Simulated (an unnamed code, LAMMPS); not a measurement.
# Glassy 60SiO2-40Na2O (mol %) (195 atoms) in motion, part 2 of 2

Aim: follow glassy 60SiO2-40Na2O (mol %) (195 atoms) for a short time with forces from DFT, then look at structure and electrons in the last frame.

unnamed code; Kohn-Sham DFT, PBE, PAW (set soft_2), plane waves.

The cell: 39 Si, 52 Na and 104 O. The quench rate of 20 K/ps is orders of magnitude faster than experiment. The network of bonds at the start is that of the classical potential that made the cell. Sampling is at Γ alone, for a cell whose shortest periodic width is 14 Å.

So far, density (g/cm³): step 5 (local order late in the run) 2.24.

## (6) Single point at the last frame

The last frame is solved again with fuller output, to read the electronic structure of a thermally displaced geometry.

input.yaml reads:

```yaml
crystal:
  lattice:
    - [14.3036, 0.0, 0.0]
    - [0.0, 14.3036, 0.0]
    - [0.0, 0.0, 14.3036]
  atoms:
    - { symbol: Si, position: [0.6423, 0.63701, 0.4347] }
    - { symbol: Si, position: [0.9102, 0.63564, 0.80683] }
    - { symbol: Si, position: [0.5497, 0.18558, 0.95447] }
    - { symbol: Si, position: [0.28281, 0.02282, 0.88268] }
    - { symbol: Si, position: [0.40037, 0.17406, 0.77808] }
    - { symbol: Si, position: [0.83113, 0.68437, 0.50747] }
    - { symbol: Si, position: [0.96974, 0.43331, 0.03716] }
    - { symbol: Si, position: [0.01942, 0.96913, 0.00436] }
    - { symbol: Si, position: [0.75018, 0.35757, 0.75048] }
    - { symbol: Si, position: [0.70673, 0.84129, 0.18034] }
    - { symbol: Si, position: [0.22064, 0.5832, 0.09058] }
    - { symbol: Si, position: [0.56046, 0.37034, 0.07765] }
    - { symbol: Si, position: [0.34134, 0.40808, 0.36969] }
    - { symbol: Si, position: [0.34292, 0.85493, 0.37575] }
    - { symbol: Si, position: [0.2053, 0.02196, 0.42794] }
    - { symbol: Si, position: [0.8027, 0.95417, 0.03215] }
    - { symbol: Si, position: [0.53286, 0.44169, 0.48611] }
    - { symbol: Si, position: [0.14828, 0.37226, 0.46425] }
    - { symbol: Si, position: [0.58077, 0.72642, 0.82681] }
    - { symbol: Si, position: [0.50714, 0.08713, 0.60448] }
    - { symbol: Si, position: [0.26444, 0.74062, 0.54411] }
    - { symbol: Si, position: [0.72237, 0.55324, 0.83011] }
    - { symbol: Si, position: [0.70306, 0.19887, 0.61189] }
    - { symbol: Si, position: [0.62497, 0.23981, 0.24076] }
    - { symbol: Si, position: [0.00497, 0.98751, 0.34657] }
    - { symbol: Si, position: [0.35309, 0.72885, 0.18483] }
    - { symbol: Si, position: [0.72647, 0.88167, 0.84086] }
    - { symbol: Si, position: [0.89065, 0.81278, 0.68165] }
    - { symbol: Si, position: [0.7901, 0.15806, 0.11806] }
    - { symbol: Si, position: [0.01987, 0.61051, 0.16211] }
    - { symbol: Si, position: [0.06268, 0.47908, 0.85143] }
    - { symbol: Si, position: [0.74751, 0.48449, 0.03274] }
    [... 157 atom lines left out ...]
    - { symbol: O, position: [0.6134, 0.89974, 0.1988] }
    - { symbol: O, position: [0.35169, 0.52176, 0.83355] }
    - { symbol: O, position: [0.53464, 0.76004, 0.7355] }
    - { symbol: O, position: [0.95894, 0.07816, 0.39508] }
    - { symbol: O, position: [0.60353, 0.14052, 0.61675] }
    - { symbol: O, position: [0.49199, 0.20148, 0.855] }
kpoints:
  mp_grid: { grid: [1, 1, 1] }
hamiltonian:
  xc: pbe
scf:
  occupations: { method: fixed }
output:
  forces: true
  stress: true
  populations: true
  dos:
    method: { smearing: { sigma: 0.15 } }
    de: 0.1
    projected: { site_lists: { Na: [Na], O: [O], Si: [Si] } }
  eigenvalues: true
  write_density: true
  write_potential: true
  volumetric_format: npy
  elf: true
```

Command:

```
$ dft run input.yaml --threads 8 --pin off --max-ram 15872MiB --backend cpu --events-out ev --progress --plain --runs-dir out
```

Wall time 79 s (8 threads of Arm Neoverse V1, shared host); peak memory 5.3 GiB.

Read from the output:

| Quantity | Value |
| --- | --- |
| free energy | -161284.8872 eV |
| free energy per atom | -827.1020 eV/atom |
| SCF cycles | 10 |
| pressure | -0.2261 GPa |
| r.m.s. force component | 1.222 eV/Å |
| longest force | 5.419 eV/Å |
| Fermi energy | 3.272 eV |
| gap (highest filled to lowest empty level) | 2.313 eV |
| spilling of the projection | 0.00894 |

Neighbours are counted within 3.09 Å (O-Na), 2.16 Å (O-Si), the cutoffs taken from the dynamics.

Length of the force by element and coordination:

```csv
element,coordination,atoms,mean length of the force (eV/Å),spread,least,most
Na,all,52,0.652,0.406,0.0997,2.09
Na,3,5,0.350,0.162,0.0997,0.597
Na,4,15,0.524,0.249,0.125,1.01
Na,5,19,0.809,0.487,0.127,2.09
Na,6,12,0.704,0.385,0.196,1.69
Na,8,1,0.458,0,0.458,0.458
O,all,104,1.77,0.809,0.182,3.99
O,2,10,1.79,0.829,0.705,3.72
O,3,26,1.83,0.782,0.182,3.82
O,4,37,1.91,0.775,0.444,3.99
O,5,26,1.56,0.739,0.477,3.66
O,6,5,1.42,1.12,0.514,3.61
Si,all,39,3.20,1.15,0.446,5.42
```

Löwdin charges by element and coordination (they lack the spilled electrons, 0.057 e an atom on average):

```
element  coordination  atoms  mean charge (e)  spread   least    most
     Na           all     52            0.795  0.0138   0.771   0.839
     Na             3      5            0.792  0.0136   0.781   0.818
     Na             4     15            0.799  0.0135   0.774   0.818
     Na             5     19            0.794  0.0152   0.771   0.839
     Na             6     12            0.794  0.0087   0.782   0.811
     Na             8      1            0.820       0   0.820   0.820
      O           all    104           -0.898  0.0836   -1.02  -0.745
      O             2     10           -0.801  0.0102  -0.824  -0.786
      O             3     26           -0.839  0.0585  -0.972  -0.745
      O             4     37           -0.904  0.0731   -1.00  -0.807
      O             5     26           -0.964  0.0558   -1.02  -0.836
      O             6      5            -1.01  0.0115   -1.02  -0.985
     Si           all     39             1.62  0.0562    1.49    1.75
```

Density of states as counts of states in windows of 1 eV (from the Fermi level), total and the larger projections:

```
from (eV)  to (eV)  total    O p  Si p  Na s
      -14      -11    0.0    0.0   0.0   0.0
      -11      -10    7.1    4.7   0.4   0.0
      -10       -9   20.3   13.6   1.5   0.0
       -9       -8   20.2   14.1   2.2   0.0
       -8       -7   30.7   22.7   4.9   0.0
       -7       -6   25.2   19.2   4.6   0.1
       -6       -5   46.0   36.2   5.3   0.4
       -5       -4   90.4   75.3   7.1   1.3
       -4       -3  106.7   93.9   5.0   2.2
       -3       -2  104.1   95.2   3.1   2.1
       -2       -1  120.4  113.0   2.7   1.5
       -1        0   51.3   48.8   0.9   0.5
        0        1    1.7    1.6   0.0   0.0
        1        2    0.0    0.0   0.0   0.0
        2        3    2.1    0.1   0.0   1.4
        3        4   15.2    1.7   0.6   9.5
        4        5   27.5    3.1   2.3  14.7
```

With fixed occupations the program's Fermi level is the highest filled level; weight inside the gap is the broadening of levels at its edges.

Between -26 and -14 eV lie 520 more states.

The stored curve holds about 1144 of the 1248 electrons; the rest, give or take the few that broadening carries across the Fermi level, lie in deeper levels below its range.

The levels nearest the highest filled one (over half full), pooled over k-points and spins:

```
level less the highest filled one (eV)  occupation
                                -0.308           2
                                -0.256           2
                                -0.147           2
                               -0.0666           2
                               -0.0203           2
                                     0           2
                                  2.31           0
                                  3.24           0
                                  3.29           0
                                  3.37           0
                                  3.50           0
                                  3.60           0
```

Valence density in the ac plane at fractional y = 0.173, with atoms of Si and Na and O within 0.2 Å of it. It is the smooth field of the valence electrons, not physical close to the nuclei.

Ten steps, logarithmic in the rise over the least value, from '0' (0 e/Å³) to '9' (16 e/Å³), each cell a mean:
```
4100111100000000000122123454222222100256
4112565310000000001222135776421222111367
0014687420011111123554223565322344321011
0012454210123332235664211111111234310000
1111111000012332123432100000000111112100
2221000000001221122110000000000000156411
2221000000001122222100000000000000134311
0110000000000011111100112211122321000000
0011100000000000000011355532234442100000
0134310000000000111111356532123321000000
0012100000122101333211122221222110000000
0000000000122102343210000001121100000000
0000000000000000111100000000111000000000
0000000012210000000000000000000000000000
1465200123321000000000000000000025410000
2798400122210000000011210000000279951000
0243100011100000000146653100000147630000
0123321001000000000257764211100011221000
1357752000000000001124432245431124665210
1357642000000000157621111368753235776310
0123221012332100389941001256643123443100
0000111124665210135410000012222122210000
0000111123554210000111100000012333200000
0000000001121000000122211111012333100001
```
Columns run along a (14.3 Å), rows up along c (14.3 Å). Atoms in or near the plane, at fractional coordinates: Si at (0.55, 0.95), Si at (0.40, 0.78), Na at (0.84, 0.34), Na at (0.46, 0.14), O at (0.55, 0.27), O at (0.13, 0.89), O at (0.65, 0.93), O at (0.69, 0.17), O at (0.09, 0.21), O at (0.87, 0.19).

ELF in the ac plane at fractional y = 0.173, with atoms of Si and Na and O within 0.2 Å of it. It is the smooth field of the valence electrons, not physical close to the nuclei.

Values, 13 rows by 16 columns, each cell a mean:
```
0.23 0.46 0.60 0.21 0.04 0.04 0.02 0.23 0.25 0.43 0.70 0.56 0.28 0.32 0.10 0.54
0.12 0.68 0.71 0.37 0.32 0.55 0.21 0.69 0.70 0.34 0.67 0.43 0.49 0.72 0.33 0.11
0.34 0.25 0.35 0.09 0.25 0.43 0.22 0.52 0.49 0.07 0.05 0.04 0.19 0.28 0.24 0.10
0.67 0.44 0.08 0.01 0.12 0.36 0.24 0.37 0.08 0.08 0.05 0.09 0.19 0.12 0.36 0.16
0.14 0.17 0.02 0.01 0.05 0.10 0.07 0.15 0.26 0.73 0.53 0.32 0.75 0.60 0.08 0.04
0.09 0.26 0.05 0.02 0.15 0.08 0.55 0.56 0.25 0.61 0.50 0.24 0.35 0.26 0.06 0.00
0.02 0.10 0.11 0.04 0.16 0.08 0.60 0.63 0.17 0.04 0.09 0.46 0.38 0.04 0.01 0.04
0.13 0.18 0.11 0.58 0.56 0.12 0.06 0.06 0.03 0.03 0.02 0.10 0.10 0.17 0.08 0.22
0.36 0.43 0.08 0.36 0.37 0.09 0.01 0.12 0.53 0.48 0.09 0.15 0.19 0.52 0.23 0.07
0.31 0.55 0.36 0.05 0.02 0.02 0.02 0.37 0.74 0.70 0.28 0.25 0.07 0.38 0.44 0.10
0.52 0.68 0.57 0.08 0.20 0.08 0.13 0.35 0.29 0.27 0.67 0.70 0.37 0.72 0.76 0.26
0.11 0.23 0.09 0.46 0.74 0.43 0.16 0.38 0.13 0.06 0.47 0.54 0.27 0.40 0.35 0.07
0.02 0.04 0.08 0.33 0.62 0.38 0.03 0.15 0.30 0.17 0.14 0.11 0.54 0.58 0.10 0.05
```
Columns run along a (14.3 Å), rows up along c (14.3 Å). Atoms in or near the plane, at fractional coordinates: Si at (0.55, 0.95), Si at (0.40, 0.78), Na at (0.84, 0.34), Na at (0.46, 0.14), O at (0.55, 0.27), O at (0.13, 0.89), O at (0.65, 0.93), O at (0.69, 0.17), O at (0.09, 0.21), O at (0.87, 0.19).

Mean Löwdin charges: Na +0.80, O -0.90, Si +1.62 e (they miss 0.89 % of the electrons, so they add up to more than the cell's charge). The largest share in the top eV of filled states is O p (97 % of the projected weight), and in the lowest eV of empty states Na s (68 % of the projected weight).

Local excerpt of 10 atoms (numbers count through the whole input) about O131, which has 6 bonded neighbours where the commonest count for O is 4; x, y, z are measured from there.

| atom | x | y | z | distance (Å) | bonds | Löwdin charge (e) | Fx | Fy | Fz (eV/Å) |
| --- | --- | --- | --- | --- | --- | --- | --- | --- | --- |
| O131 | 0.00 | 0.00 | 0.00 | 0.00 | 6 | -1.02 | -0.36 | 0.40 | -1.16 |
| Si26 | -0.50 | -1.13 | 1.05 | 1.63 | 4 | 1.59 | 1.37 | 3.24 | 0.13 |
| Na67 | 0.86 | 1.59 | 1.56 | 2.39 | 5 | 0.77 | -0.36 | 0.20 | -0.60 |
| Na83 | 2.28 | -0.52 | -0.51 | 2.39 | 5 | 0.79 | -0.62 | -0.23 | -0.70 |
| Na60 | -2.25 | 0.98 | 0.11 | 2.45 | 5 | 0.81 | -0.30 | 0.60 | -0.15 |
| Na62 | -0.36 | -0.80 | -2.33 | 2.49 | 5 | 0.78 | -0.22 | 0.13 | 0.08 |
| O168 | -1.10 | -0.16 | 2.30 | 2.56 | 5 | -0.84 | -0.34 | 0.48 | 1.99 |
| O157 | 0.75 | -1.92 | 1.53 | 2.57 | 6 | -1.01 | 2.62 | -2.05 | 1.41 |
| O149 | -1.68 | -2.04 | 0.55 | 2.70 | 3 | -0.83 | -1.02 | 0.31 | 0.52 |
| Na47 | 0.83 | 2.17 | -1.84 | 2.96 | 4 | 0.80 | -0.03 | 0.09 | 0.31 |

The column of bonds counts only the pairs O-Na within 3.09 Å, O-Si within 2.16 Å; other neighbours, such as metal atoms beside each other in a compound, aren't counted, and periodic images can show an atom twice.

## (7) Summary of results

```
mean temperature, second half                                : 819.6 K
temperature swing, second half                               : 34.65 K
slope of the conserved energy against time, by least squares : -0.0415 meV/atom/ps
free energy per atom                                         : -827.1020 eV/atom
pressure                                                     : -0.2261 GPa
r.m.s. force component                                       : 1.222 eV/Å
gap (highest filled to lowest empty level)             : 2.313 eV
wall time of the 3 DFT runs                                  : 60 min
```

What this shows: Over the second half of 120 fs the temperature averages 820 K with swings of 35 K r.m.s. The conserved energy stays within 0.12 meV/atom, peak to peak. The count of bonds goes from 387 in the first frame to 406 in the last, by one set of cutoffs: 24 pairs passed out of them and 43 came within. The run spans 0.12 ps, too short for its means to be equilibrium values. With the cutoffs above, 37 % of Na atoms have 5, 36 % of O atoms have 4 and all Si atoms have 4 bonded neighbours. 50 % of the oxygens bridge two formers (Si) and 50 % are non-bridging. Between filled and empty levels lie 2.31 eV (at Γ alone); a semilocal functional tends to put such gaps too low. In a disordered cell it changes from sample to sample, and tail or defect levels can set it.

**Limits.** The network of bonds at the start is that of the classical potential that made the cell; in DFT 24 of its 387 bonded pairs passed out of the cutoffs and 43 came within them. The pressure of a single frame lacks the kinetic term, about 0.75 GPa here.

[Logs are printed without paths, hosts, clocks, repeated set-up lines and the standing remarks that a program may print on its own settings, such as how far it seeks lower states.]

[Hosts, paths, dates, database ids (printed as entryN), source tags and the programs' standing remarks are cut or masked in the printed files.]
